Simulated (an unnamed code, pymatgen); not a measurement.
**An unknown phase: cell and symmetry from its lines**

Radiation: neutrons of λ = 2.41 Å. One phase. It contains Sn and Ni. Its calculated density is 7.45 g/cm³.

The pattern is calculated, not measured: kinematic powder neutron diffraction, constant wavelength, bound coherent scattering lengths of natural elements, Lorentz factor 1/(sin² θ cos θ), nuclear scattering alone (pymatgen; isotropic B of 0.6 Å² (Sn) and 0.74 Å² (Ni)). Listed are lines of intensity 0.1 or more between 10° and 85°.

| 2θ (°) | d (Å) | I |
| --- | --- | --- |
| 15.539 | 8.9137 | 24.7 |
| 27.277 | 5.1105 | 1.2 |
| 31.542 | 4.4335 | 16.6 |
| 42.046 | 3.3589 | 1.0 |
| 47.852 | 2.9712 | 17.4 |
| 53.525 | 2.6760 | 0.2 |
| 55.955 | 2.5686 | 4.9 |
| 56.274 | 2.5552 | 34.2 |
| 58.576 | 2.4632 | 100.0 |
| 58.757 | 2.4563 | 4.0 |
| 60.898 | 2.3778 | 18.0 |
| 65.469 | 2.2284 | 5.7 |
| 67.966 | 2.1559 | 20.5 |
| 72.302 | 2.0427 | 17.1 |
| 76.923 | 1.9373 | 16.4 |
| 81.033 | 1.8548 | 2.5 |

Find the lattice, the cell and the symmetry.

A cell with orthorhombic axes accounts for every line: 1/d² = h²/a² + k²/b² + l²/c². Least squares over the listed lines gives 1/a² = 0.098207, 1/b² = 0.003147 and 1/c² = 0.038290 Å⁻².

| 2θ (°) | 1/d² obs | hkl | 1/d² calc |
| --- | --- | --- | --- |
| 15.539 | 0.01259 | 020 | 0.01259 |
| 27.277 | 0.03829 | 001 | 0.03829 |
| 31.542 | 0.05087 | 021 | 0.05088 |
| 42.046 | 0.08863 | 041 | 0.08863 |
| 47.852 | 0.11327 | 060 | 0.11327 |
| 53.525 | 0.13964 | 111 | 0.13964 |
| 55.955 | 0.15157 | 061 | 0.15156 |
| 56.274 | 0.15316 | 002 | 0.15316 |
| 58.576 | 0.16482 | 131 | 0.16482 |
| 58.757 | 0.16574 | 022 | 0.16574 |
| 60.898 | 0.17687 | 150 | 0.17687 |
| 65.469 | 0.20138 | 080 | 0.20138 |
| 67.966 | 0.21516 | 151 | 0.21516 |
| 72.302 | 0.23967 | 081 | 0.23967 |
| 76.923 | 0.26643 | 062 | 0.26643 |
| 81.033 | 0.29067 | 171 | 0.29068 |

Cell: a = 3.1910 Å, b = 17.8273 Å, c = 5.1104 Å; volume 290.7 Å³. The axes may be named in another order, which changes the symbols below.

All indices obey h+k=2n, so the lattice is C-centred (C). The space group sets no further condition on zones or rows. Absences alone leave C222, Cmm2, C2mm, Cm2m and Cmmm; intensities must choose among them.

The cell's mass is ρV/1.6605 = 1304 u, which 2 × NiSn5 (652.24 u each) matches.

The structure behind the pattern is NiSn₅ in Cmmm (no. 65):

| site | atom | x | y | z |
| --- | --- | --- | --- | --- |
| 4j | Sn | 1/2 | 0.1187 | 1/2 |
| 4i | Sn | 0 | 0.8270 | 0 |
| 2b | Sn | 1/2 | 0 | 0 |
| 2d | Ni | 0 | 0 | 1/2 |

A made-up structure: cell and coordinates come from a PBEsol relaxation of a made-up starting structure.

Measured cost of the runs behind these results (NiSn5), all on 4 threads of Arm Neoverse V1, shared host:

| program | run | level | atoms | k-mesh | cutoff | wall time |
| --- | --- | --- | --- | --- | --- | --- |
| pymatgen | neutron powder pattern | – | – | – | – | 1.4 s |
| unnamed code | cell relaxation | PBEsol, spin-polarised | 6 | 5×8×8 | 420 eV | 9.6 min |

[A formula made up here can match a known compound.]
